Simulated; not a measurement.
# V(100) with 4 layers of random V-Cr, 2x2: scattering by chemical disorder

How strongly does chemical disorder scatter in V(100) with 4 layers of random V-Cr, 2x2?

Calculated with an electronic-structure code; plane-wave DFT, PBE, PAW files; ballistic transport by layer matching (Landauer), zero bias; PAW set soft_1.

### Step 1. The starting structure

The cell holds 56 atoms: 44 V and 12 Cr. Its edges and angles: a = 6.052 Å, b = 6.052 Å, c = 21.182 Å, α = 90.0°, β = 90.0°, γ = 90.0°. It derives from V. Regions: lead, 40 atoms (40 V); scattering region, 16 atoms (12 Cr and 4 V). The structure is stacked along c, and the current runs across the ab planes.

### Step 2. With 4 alloy layers

In 4 layers a share of 0.75 of the sites is given to Cr at random. The layers about the cell's end stay perfect and serve as the lead. Energies from -0.05 to 0.05 eV in steps of 0.05 eV are too few for the program's thermal sum, so it prints no conductance; for a metal the transmission near the Fermi level serves, at a fraction of the cost.

Contents of input.yaml:

```yaml
crystal:
  lattice:
    - [6.052, 0.0, 0.0]
    - [0.0, 6.052, 0.0]
    - [0.0, 0.0, 21.182]
  atoms:
    - { symbol: V, position: [0.0, 0.0, 0.0357142857] }
    - { symbol: V, position: [0.0, 0.5, 0.0357142857] }
    - { symbol: V, position: [0.5, 0.0, 0.0357142857] }
    - { symbol: V, position: [0.5, 0.5, 0.0357142857] }
    - { symbol: V, position: [0.25, 0.25, 0.1071428571] }
    - { symbol: V, position: [0.25, 0.75, 0.1071428571] }
    - { symbol: V, position: [0.75, 0.25, 0.1071428571] }
    - { symbol: V, position: [0.75, 0.75, 0.1071428571] }
    - { symbol: V, position: [0.0, 0.0, 0.1785714286] }
    - { symbol: V, position: [0.0, 0.5, 0.1785714286] }
    - { symbol: V, position: [0.5, 0.0, 0.1785714286] }
    - { symbol: V, position: [0.5, 0.5, 0.1785714286] }
    - { symbol: V, position: [0.25, 0.25, 0.25] }
    - { symbol: V, position: [0.25, 0.75, 0.25] }
    - { symbol: V, position: [0.75, 0.25, 0.25] }
    - { symbol: V, position: [0.75, 0.75, 0.25] }
    - { symbol: V, position: [0.0, 0.0, 0.3214285714] }
    - { symbol: V, position: [0.0, 0.5, 0.3214285714] }
    - { symbol: V, position: [0.5, 0.0, 0.3214285714] }
    - { symbol: V, position: [0.5, 0.5, 0.3214285714] }
    - { symbol: Cr, position: [0.25, 0.25, 0.3928571429] }
    - { symbol: V, position: [0.25, 0.75, 0.3928571429] }
    - { symbol: Cr, position: [0.75, 0.25, 0.3928571429] }
    - { symbol: Cr, position: [0.75, 0.75, 0.3928571429] }
    - { symbol: Cr, position: [0.0, 0.0, 0.4642857143] }
    - { symbol: V, position: [0.0, 0.5, 0.4642857143] }
    - { symbol: Cr, position: [0.5, 0.0, 0.4642857143] }
    - { symbol: Cr, position: [0.5, 0.5, 0.4642857143] }
    - { symbol: Cr, position: [0.25, 0.25, 0.5357142857] }
    - { symbol: Cr, position: [0.25, 0.75, 0.5357142857] }
    - { symbol: V, position: [0.75, 0.25, 0.5357142857] }
    - { symbol: Cr, position: [0.75, 0.75, 0.5357142857] }
    - { symbol: Cr, position: [0.0, 0.0, 0.6071428571] }
    - { symbol: Cr, position: [0.0, 0.5, 0.6071428571] }
    - { symbol: V, position: [0.5, 0.0, 0.6071428571] }
    - { symbol: Cr, position: [0.5, 0.5, 0.6071428571] }
    - { symbol: V, position: [0.25, 0.25, 0.6785714286] }
    - { symbol: V, position: [0.25, 0.75, 0.6785714286] }
    - { symbol: V, position: [0.75, 0.25, 0.6785714286] }
    - { symbol: V, position: [0.75, 0.75, 0.6785714286] }
    - { symbol: V, position: [0.0, 0.0, 0.75] }
    - { symbol: V, position: [0.0, 0.5, 0.75] }
    - { symbol: V, position: [0.5, 0.0, 0.75] }
    - { symbol: V, position: [0.5, 0.5, 0.75] }
    - { symbol: V, position: [0.25, 0.25, 0.8214285714] }
    - { symbol: V, position: [0.25, 0.75, 0.8214285714] }
    - { symbol: V, position: [0.75, 0.25, 0.8214285714] }
    - { symbol: V, position: [0.75, 0.75, 0.8214285714] }
    - { symbol: V, position: [0.0, 0.0, 0.8928571429] }
    - { symbol: V, position: [0.0, 0.5, 0.8928571429] }
    - { symbol: V, position: [0.5, 0.0, 0.8928571429] }
    - { symbol: V, position: [0.5, 0.5, 0.8928571429] }
    - { symbol: V, position: [0.25, 0.25, 0.9642857143] }
    - { symbol: V, position: [0.25, 0.75, 0.9642857143] }
    - { symbol: V, position: [0.75, 0.25, 0.9642857143] }
    - { symbol: V, position: [0.75, 0.75, 0.9642857143] }
kpoints:
  mp_grid: { grid: [4, 4, 1] }
hamiltonian:
  xc: pbe
  pseudopotentials: { kind: paw, paw: { folder: soft_1 } }
scf:
  occupations: { method: fermi_dirac, width: 0.1 }
output:
  transmission: { leads: [[0, 4]], kmesh: [8, 8], e_range: [-0.05, 0.05], de: 0.05 }
  write_potential: true
  write_density: true
  volumetric_format: npy
```

Launch:

```bash
dft run input.yaml --threads 4 --pin off --max-ram 15360MiB --backend cpu --events-out ev --progress --plain --runs-dir out
```

Numbers of over 12 decimals in the logs are rounded to 6 here.

What it wrote:

```text
Engine: dft, aarch64-unknown-linux-gnu
Pseudopotentials: kind: paw
Pseudopotential: V, paw, valence charge 13, recommended cutoff 420 eV (normal), soft_1/V.paw
Pseudopotential: Cr, paw, valence charge 14, recommended cutoff 420 eV (normal), soft_1/Cr.paw
Functional definition: PBE
  parameter kappa = 0.804
  parameter beta = 0.066725
  exchange = pbe_x(kappa = kappa, mu = beta*pi^2/3)
  correlation = pbe_c(beta = beta)
Crystal: 56 atoms, lattice volume = 775.827 Å³
Basis set: ecut = 420 eV, 15155 PW (Γ)
Bands: 444, of which v1, the nominal top of the filled ones, is band 370 counted from 1 (369 counted from 0)
Symmetry: 4 space group operations
Space group: C2/m (ITA 12), of the structure as read, at distance tolerance 9.2e-5 Å
k-points: 7 of 16
Non-local potential: V, projectors of the file, l = 0: 3, l = 1: 2, l = 2: 3, l = 3: 1
Non-local potential: Cr, projectors of the file, l = 0: 3, l = 1: 2, l = 2: 3, l = 3: 1
PAW form: soft (Blöchl's): semilocal exchange-correlation on the pseudo side does not see the compensation charge
PAW one-centre angular grid: V, 590 points (default); XC on 64 Gauss nodes
PAW one-centre angular grid: Cr, 590 points (default); XC on 64 Gauss nodes
Initial density: superposition of atomic densities (chi_scale 0.1, normalization cell, long waves kept (reshape's long-wave potential 0.62 eV rms))
Initial wavefunctions: pseudopotential atomic-orbital guess
Functional: x = pbe(κ = 0.804, μ = 0.219515), c = pbe(β = 0.066725)
SCF iter   1: F=—  HF=-168850.261702 eV  |F-HF|=—  |Δ(HF+E_count)|=         —  Δρ=3.32e-1  dr2=1.48e4  ethr=3.10e-3  ⟨swp⟩=8.0  Hψ=12591  notcnv=0
preconditioner: auto → Kerker (q_TF=auto, 2.707 Å⁻¹)  [metal: Δε(μ)=0.006 eV  Ē_g=3.517 eV  σ=0.100 eV  W_gap=0.02  n_scr=262 (ndim 8)  ℏωp=22.8 eV  f_vac=0.000  D(μ)=62.71/eV (n_scr^D=740)]
SCF iter   2: F=—  HF=-168719.962143 eV  |F-HF|=—  |Δ(HF+E_count)|=    1.30e2  Δρ=2.55e-1  dr2=1.05e3  ethr=3.10e-3  ⟨swp⟩=22.9  Hψ=41380  notcnv=0  defer=23
SCF iter   3: F=—  HF=-168682.718366 eV  |F-HF|=—  |Δ(HF+E_count)|=    3.72e1  Δρ=5.81e-2  dr2=3.92e2  ethr=3.10e-3  ⟨swp⟩=13.4  Hψ=15176  notcnv=0  defer=29
SCF iter   4: F=—  HF=-168679.628421 eV  |F-HF|=—  |Δ(HF+E_count)|=    3.09e0  Δρ=4.17e-2  dr2=4.24e1  ethr=3.10e-3  ⟨swp⟩=12.1  Hψ=9197  notcnv=0  defer=31
SCF iter   5: F=—  HF=-168679.091000 eV  |F-HF|=—  |Δ(HF+E_count)|=   5.37e-1  Δρ=1.63e-2  dr2=1.30e1  ethr=3.10e-3  ⟨swp⟩=8.1  Hψ=5505  notcnv=0  defer=23
SCF iter   6: F=—  HF=-168678.904377 eV  |F-HF|=—  |Δ(HF+E_count)|=   1.87e-1  Δρ=8.17e-3  dr2=3.35e0  ethr=1.76e-3  ⟨swp⟩=6.7  Hψ=5973  notcnv=0  defer=29
SCF iter   7: F=—  HF=-168678.854838 eV  |F-HF|=—  |Δ(HF+E_count)|=   4.95e-2  Δρ=1.04e-3  dr2=1.81e-2  ethr=4.53e-4  ⟨swp⟩=5.4  Hψ=4013  notcnv=0  defer=21
SCF iter   8: F=—  HF=-168678.857715 eV  |F-HF|=—  |Δ(HF+E_count)|=   2.88e-3  Δρ=1.08e-3  dr2=3.10e-2  ethr=2.44e-6  ⟨swp⟩=3.9  Hψ=4948  notcnv=0  defer=8
SCF iter   9: F=—  HF=-168678.857065 eV  |F-HF|=—  |Δ(HF+E_count)|=   6.50e-4  Δρ=2.46e-4  dr2=1.84e-3  ethr=2.44e-6  ⟨swp⟩=2.4  Hψ=3252  notcnv=0  defer=3
SCF iter  10: F=—  HF=-168678.857013 eV  |F-HF|=—  |Δ(HF+E_count)|=   5.23e-5  Δρ=4.62e-5  dr2=2.97e-5  ethr=2.49e-7  ⟨swp⟩=2.9  Hψ=3738  notcnv=0  defer=2
SCF iter  11: F=—  HF=-168678.857424 eV  |F-HF|=—  |Δ(HF+E_count)|=   4.12e-4  Δρ=9.69e-6  dr2=1.09e-6  ethr=4.01e-9  ⟨swp⟩=2.9  Hψ=4314  notcnv=0  defer=3
SCF iter  12: F=—  HF=-168678.857424 eV  |F-HF|=—  |Δ(HF+E_count)|=   1.48e-7  Δρ=3.02e-6  dr2=5.19e-7  ethr=1.47e-10  ⟨swp⟩=2.9  Hψ=4386  notcnv=0  defer=1
SCF iter  13: F=-168678.857424 eV  HF=-168678.857424 eV  |F-HF|=7.72e-8  |Δ(HF+E_count)|=   1.14e-8  Δρ=1.28e-6  dr2=7.81e-8  ethr=1.35e-11  ⟨swp⟩=17.3  Hψ=15161  notcnv=0
SCF 1 converged in 13 iterations: F = -168678.857424 eV  dr2 = 7.81e-8
  greatest PAW one-centre occupation: 1.000 electrons in one spin orbital (limit 2), on the Cr atom at site 31 (counted from 0), in its partial waves of l = 0
transmission: 60 of 567 steps passed
transmission: 114 of 567 steps passed
[...]
transmission: 567 of 567 steps passed
SCF converged after 13 iterations
Free energy (F): -168678.857424 eV
Harris-Foulkes:  -168678.857424 eV  (|F-HF|=7.72e-8)
Internal energy: -168676.124221 eV  (E = F + TS)
E sigma→0 (E₀):  -168677.490822 eV
Entropy (-TS):   -2.733203 eV (-48.807 meV/atom)
Fermi energy:    15.900021 eV
--- Per-component energies (eV) ---
  E_band       = -8982.160372
  E_kinetic    = 16563.804729
  E_local      = -59769.815973  (includes V_loc(G=0)·N_el)
  E_nonlocal   = 4072.440988
  E_hartree    = 25417.652499
  E_xc         = -6432.708239
  E_vxc        = -8146.690625  (∫ρ·V_xc dr)
  E_paw        = -64119.927512  (= ΣΔE_a)
  E_vpaw       = -12537.228404  (= ΣTr[D̂ρ^β])
  E_aug_tail   = 0.051832  (compensation charges beyond the density's cutoff)
  E_ewald      = -84407.622544
  E_smearing   = -2.733203  (= −TS)
  E_closure    = 0.000000  (closes the sum)
  Σ components = -168678.857424   (vs F -168678.857424, Δ=0.00e0)
--- Band table (eV; the first three rows and the last of 7) ---
  k-point 0: bands = [... 366 lower, 16.2844, 16.3436, 16.3453, 16.3508, 16.3746, 16.3765, 16.4399, 16.4402, ... 70 higher]
  k-point 1: bands = [... 366 lower, 16.0789, 16.0961, 16.1010, 16.1326, 16.1571, 16.1943, 16.2151, 16.2212, ... 70 higher]
  k-point 2: bands = [... 366 lower, 15.7080, 15.7142, 15.7490, 15.7602, 15.7884, 15.7888, 15.7897, 15.7900, ... 70 higher]
  k-point 6: bands = [... 366 lower, 15.3726, 15.4039, 15.4368, 15.4423, 15.4431, 15.4465, 15.4574, 15.4600, ... 70 higher]
--- Transmission ---
  basis      : 325 plane waves across, 27 finite elements along
  points     : 21, standing for a mesh of 8 x 8
  energies   : 3 from -0.050000 to 0.050000 eV about the Fermi level, 0.050000 eV apart; the leads are filled to 0.000000 eV, and channels, transmission and decay are at 0.000000 eV
  crystal 0  : V4, at the sites [0, 4], period 1.5130 Å, over 15.13 Å; its Hamiltonian steps by up to 2.1 meV
    offset         : up to 0.0000 Å between an atom of the period and one for which it stands
    channels       : 1.004688e1 a spin
    conductance    : none, the energies end too early or step too widely for 300 K: set another output.transmission.e_range or a lower de, or, where they end at an eighth of basis.ecutwfc, a higher one
  junction   : crystal 0 to crystal 0, 0.70 to 20.37 Å
    transmission   : 5.425745e0 a spin
    conductance    : none, the energies end too early or step too widely for 300 K: set another output.transmission.e_range or a lower de, or, where they end at an eighth of basis.ecutwfc, a higher one
```

Run time: 9.8 min. Hardware: 4 threads of Arm Neoverse V1, shared host; peak memory 6.9 GiB.

Reading the cycles: dr2 is the Hartree energy of the density residual (eV), the measure of convergence; HF is the Harris–Foulkes estimate of the energy, which meets the free energy F at convergence.

This run has no spin polarisation, although Cr and V can carry a moment.

This step gave:

```
free energy                                    : -168678.8574 eV
energy at zero smearing                        : -168677.4908 eV
Fermi energy                                   : 15.90 eV
cell area                                      : 36.63 Å²
transmission per spin nearest the Fermi level  : 5.426
open channels per spin nearest the Fermi level : 10.05
step of the lead's potential                   : 2.1 meV
```

Per spin. Table of transmission, zone mean by energy, zero at the Fermi level:

| energy (eV) | transmission, zone mean |
| --- | --- |
| -0.0500 | 5.64 |
| 0.0000 | 5.43 |
| 0.0500 | 5.30 |

Per spin. Table of open channels, zone mean, lead by energy, zero at the Fermi level:

| energy (eV) | open channels, zone mean, lead |
| --- | --- |
| -0.0500 | 10.5 |
| 0.0000 | 10.0 |
| 0.0500 | 9.42 |

Transmission over k1 and k2. At 0.0000 eV from the Fermi level.

Values, 8 rows by 8 columns:
```
 3.1  2.9  3.4  4.7  5.5  4.7  3.2  2.8
 2.5  3.4  6.1  8.1  9.0  8.1  5.9  3.2
 3.0  4.7  8.1  8.6  8.7  8.9  8.1  4.7
 3.6  5.5  9.0  8.7 10.0  8.7  9.0  5.5
 3.0  4.7  8.1  8.9  8.7  8.6  8.1  4.7
 2.5  3.2  5.9  8.1  9.0  8.1  6.1  3.4
 3.1  2.8  3.2  4.7  5.5  4.7  3.4  2.9
 3.3  3.1  2.5  3.0  3.6  3.0  2.5  3.1
```
Columns: k1 (b1) from -0.5 to 0.375; rows upwards: k2 (b2) from -0.5 to 0.375.

Open channels over k1 and k2. At 0.0000 eV from the Fermi level.

Ten even steps from '_' (4.0) to '@' (14.0):
```
::__++%%%%%%++__
::++%%@@@@@@%%++
::%%@@######@@%%
**%%@@######@@%%
::%%@@######@@%%
::++%%@@@@@@%%++
::__++%%%%%%++__
__::::::**::::::
```
Columns: k1 (b1) from -0.5 to 0.375; rows upwards: k2 (b2) from -0.5 to 0.375.

Over the solved energies the transmission per spin lies between 5.30 and 5.64, out of 9.98 channels of the lead on average (up to 10.5).

### Step 3. With 8 alloy layers

In 8 layers a share of 0.75 of the sites is given to Cr at random. A fresh draw is used; the growth of the resistance with length is what counts.

System of this step: V(100) with 8 layers of random V-Cr, 2x2. The cell holds 72 atoms: 48 V and 24 Cr. Cell: a = 6.052 Å, b = 6.052 Å, c = 27.234 Å, α = 90.0°, β = 90.0°, γ = 90.0°. It derives from V. Regions: lead, 40 atoms (40 V); scattering region, 32 atoms (8 V and 24 Cr). The structure is stacked along c, and the current runs across the ab planes.

Contents of input.yaml:

```yaml
crystal:
  lattice:
    - [6.052, 0.0, 0.0]
    - [0.0, 6.052, 0.0]
    - [0.0, 0.0, 27.234]
  atoms:
    - { symbol: V, position: [0.0, 0.0, 0.0277777778] }
    - { symbol: V, position: [0.0, 0.5, 0.0277777778] }
    - { symbol: V, position: [0.5, 0.0, 0.0277777778] }
    - { symbol: V, position: [0.5, 0.5, 0.0277777778] }
    - { symbol: V, position: [0.25, 0.25, 0.0833333333] }
    - { symbol: V, position: [0.25, 0.75, 0.0833333333] }
    - { symbol: V, position: [0.75, 0.25, 0.0833333333] }
    - { symbol: V, position: [0.75, 0.75, 0.0833333333] }
    - { symbol: V, position: [0.0, 0.0, 0.1388888889] }
    - { symbol: V, position: [0.0, 0.5, 0.1388888889] }
    - { symbol: V, position: [0.5, 0.0, 0.1388888889] }
    - { symbol: V, position: [0.5, 0.5, 0.1388888889] }
    - { symbol: V, position: [0.25, 0.25, 0.1944444444] }
    - { symbol: V, position: [0.25, 0.75, 0.1944444444] }
    - { symbol: V, position: [0.75, 0.25, 0.1944444444] }
    - { symbol: V, position: [0.75, 0.75, 0.1944444444] }
    - { symbol: V, position: [0.0, 0.0, 0.25] }
    - { symbol: V, position: [0.0, 0.5, 0.25] }
    - { symbol: V, position: [0.5, 0.0, 0.25] }
    - { symbol: V, position: [0.5, 0.5, 0.25] }
    - { symbol: V, position: [0.25, 0.25, 0.3055555556] }
    - { symbol: Cr, position: [0.25, 0.75, 0.3055555556] }
    - { symbol: Cr, position: [0.75, 0.25, 0.3055555556] }
    - { symbol: Cr, position: [0.75, 0.75, 0.3055555556] }
    - { symbol: Cr, position: [0.0, 0.0, 0.3611111111] }
    - { symbol: Cr, position: [0.0, 0.5, 0.3611111111] }
    - { symbol: Cr, position: [0.5, 0.0, 0.3611111111] }
    - { symbol: V, position: [0.5, 0.5, 0.3611111111] }
    - { symbol: Cr, position: [0.25, 0.25, 0.4166666667] }
    - { symbol: Cr, position: [0.25, 0.75, 0.4166666667] }
    - { symbol: Cr, position: [0.75, 0.25, 0.4166666667] }
    - { symbol: V, position: [0.75, 0.75, 0.4166666667] }
    - { symbol: Cr, position: [0.0, 0.0, 0.4722222222] }
    - { symbol: Cr, position: [0.0, 0.5, 0.4722222222] }
    - { symbol: V, position: [0.5, 0.0, 0.4722222222] }
    - { symbol: Cr, position: [0.5, 0.5, 0.4722222222] }
    - { symbol: Cr, position: [0.25, 0.25, 0.5277777778] }
    - { symbol: Cr, position: [0.25, 0.75, 0.5277777778] }
    - { symbol: Cr, position: [0.75, 0.25, 0.5277777778] }
    - { symbol: Cr, position: [0.75, 0.75, 0.5277777778] }
    - { symbol: V, position: [0.0, 0.0, 0.5833333333] }
    - { symbol: Cr, position: [0.0, 0.5, 0.5833333333] }
    - { symbol: V, position: [0.5, 0.0, 0.5833333333] }
    - { symbol: Cr, position: [0.5, 0.5, 0.5833333333] }
    - { symbol: Cr, position: [0.25, 0.25, 0.6388888889] }
    - { symbol: Cr, position: [0.25, 0.75, 0.6388888889] }
    - { symbol: Cr, position: [0.75, 0.25, 0.6388888889] }
    - { symbol: Cr, position: [0.75, 0.75, 0.6388888889] }
    - { symbol: Cr, position: [0.0, 0.0, 0.6944444444] }
    - { symbol: Cr, position: [0.0, 0.5, 0.6944444444] }
    - { symbol: V, position: [0.5, 0.0, 0.6944444444] }
    - { symbol: V, position: [0.5, 0.5, 0.6944444444] }
    - { symbol: V, position: [0.25, 0.25, 0.75] }
    - { symbol: V, position: [0.25, 0.75, 0.75] }
    - { symbol: V, position: [0.75, 0.25, 0.75] }
    - { symbol: V, position: [0.75, 0.75, 0.75] }
    - { symbol: V, position: [0.0, 0.0, 0.8055555556] }
    - { symbol: V, position: [0.0, 0.5, 0.8055555556] }
    - { symbol: V, position: [0.5, 0.0, 0.8055555556] }
    - { symbol: V, position: [0.5, 0.5, 0.8055555556] }
    - { symbol: V, position: [0.25, 0.25, 0.8611111111] }
    - { symbol: V, position: [0.25, 0.75, 0.8611111111] }
    - { symbol: V, position: [0.75, 0.25, 0.8611111111] }
    - { symbol: V, position: [0.75, 0.75, 0.8611111111] }
    - { symbol: V, position: [0.0, 0.0, 0.9166666667] }
    - { symbol: V, position: [0.0, 0.5, 0.9166666667] }
    - { symbol: V, position: [0.5, 0.0, 0.9166666667] }
    - { symbol: V, position: [0.5, 0.5, 0.9166666667] }
    - { symbol: V, position: [0.25, 0.25, 0.9722222222] }
    - { symbol: V, position: [0.25, 0.75, 0.9722222222] }
    - { symbol: V, position: [0.75, 0.25, 0.9722222222] }
    - { symbol: V, position: [0.75, 0.75, 0.9722222222] }
kpoints:
  mp_grid: { grid: [4, 4, 1] }
hamiltonian:
  xc: pbe
  pseudopotentials: { kind: paw, paw: { folder: soft_1 } }
scf:
  occupations: { method: fermi_dirac, width: 0.1 }
output:
  transmission: { leads: [[0, 4]], kmesh: [8, 8], e_range: [-0.05, 0.05], de: 0.05 }
  write_potential: true
  write_density: true
  volumetric_format: npy
```

What it wrote:

```text
[...]
Crystal: 72 atoms, lattice volume = 997.492 Å³
Basis set: ecut = 420 eV, 19487 PW (Γ)
Bands: 576, of which v1, the nominal top of the filled ones, is band 480 counted from 1 (479 counted from 0)
Symmetry: 1 space group operations
[...]
k-points: 10 of 16 (time reversal used)
[...]
SCF iter   1: F=—  HF=-221177.888049 eV  |F-HF|=—  |Δ(HF+E_count)|=         —  Δρ=4.36e-1  dr2=6.33e4  ethr=3.10e-3  ⟨swp⟩=7.7  Hψ=23410  notcnv=0
[...]
SCF iter  14: F=-220859.387639 eV  HF=-220859.387640 eV  |F-HF|=2.94e-8  |Δ(HF+E_count)|=   7.86e-9  Δρ=1.07e-6  dr2=3.10e-8  ethr=1.04e-11  ⟨swp⟩=16.7  Hψ=27304  notcnv=0
SCF 1 converged in 14 iterations: F = -220859.387639 eV  dr2 = 3.10e-8
[...]
transmission: 117 of 1156 steps passed
transmission: 237 of 1156 steps passed
[...]
transmission: 1156 of 1156 steps passed
SCF converged after 14 iterations
Free energy (F): -220859.387639 eV
[...]
Internal energy: -220856.151335 eV  (E = F + TS)
E sigma→0 (E₀):  -220857.769487 eV
Entropy (-TS):   -3.236305 eV (-44.949 meV/atom)
Fermi energy:    15.843021 eV
[...]
--- Band table (eV; the first three rows and the last of 10) ---
  k-point 0: bands = [... 476 lower, 16.1562, 16.1894, 16.2096, 16.2114, 16.2248, 16.2250, 16.2683, 16.2701, ... 92 higher]
  k-point 1: bands = [... 476 lower, 16.0160, 16.0197, 16.0253, 16.0446, 16.0528, 16.0632, 16.0830, 16.0869, ... 92 higher]
  k-point 2: bands = [... 476 lower, 15.7105, 15.7189, 15.7504, 15.7518, 15.7522, 15.7536, 15.7802, 15.7977, ... 92 higher]
  k-point 9: bands = [... 476 lower, 15.2954, 15.2987, 15.3009, 15.3133, 15.3989, 15.3994, 15.4004, 15.4009, ... 92 higher]
--- Transmission ---
  basis      : 325 plane waves across, 34 finite elements along
  points     : 34, standing for a mesh of 8 x 8
[...]
channels       : 1.004688e1 a spin
[...]
junction   : crystal 0 to crystal 0, 0.70 to 26.42 Å
    transmission   : 4.007247e0 a spin
[...]
```

Run time: 30 min. Hardware: 4 threads; peak memory 10 GiB; 1.8 h of CPU time.

Numbers from this step:

- free energy: -220859.3876 eV
- energy at zero smearing: -220857.7695 eV
- Fermi energy: 15.84 eV
- transmission per spin nearest the Fermi level: 4.007
- step of the lead's potential: 1.5 meV

Per spin. Transmission, zone mean against energy, zero at the Fermi level:

| energy (eV) | transmission, zone mean |
| --- | --- |
| -0.0500 | 4.07 |
| 0.0000 | 4.01 |
| 0.0500 | 3.94 |

Over the solved energies the transmission per spin lies between 3.94 and 4.07, out of 9.91 channels of the lead on average (up to 10.4).

(Part 1 of 2 ends here.)

[Logs are printed without paths, hosts, clocks, repeated set-up lines and the standing remarks that a program may print on its own settings, such as how far it seeks lower states.]

[Hosts, paths, dates, database ids (printed as entryN), source tags and the programs' standing remarks are cut or masked in the printed files.]
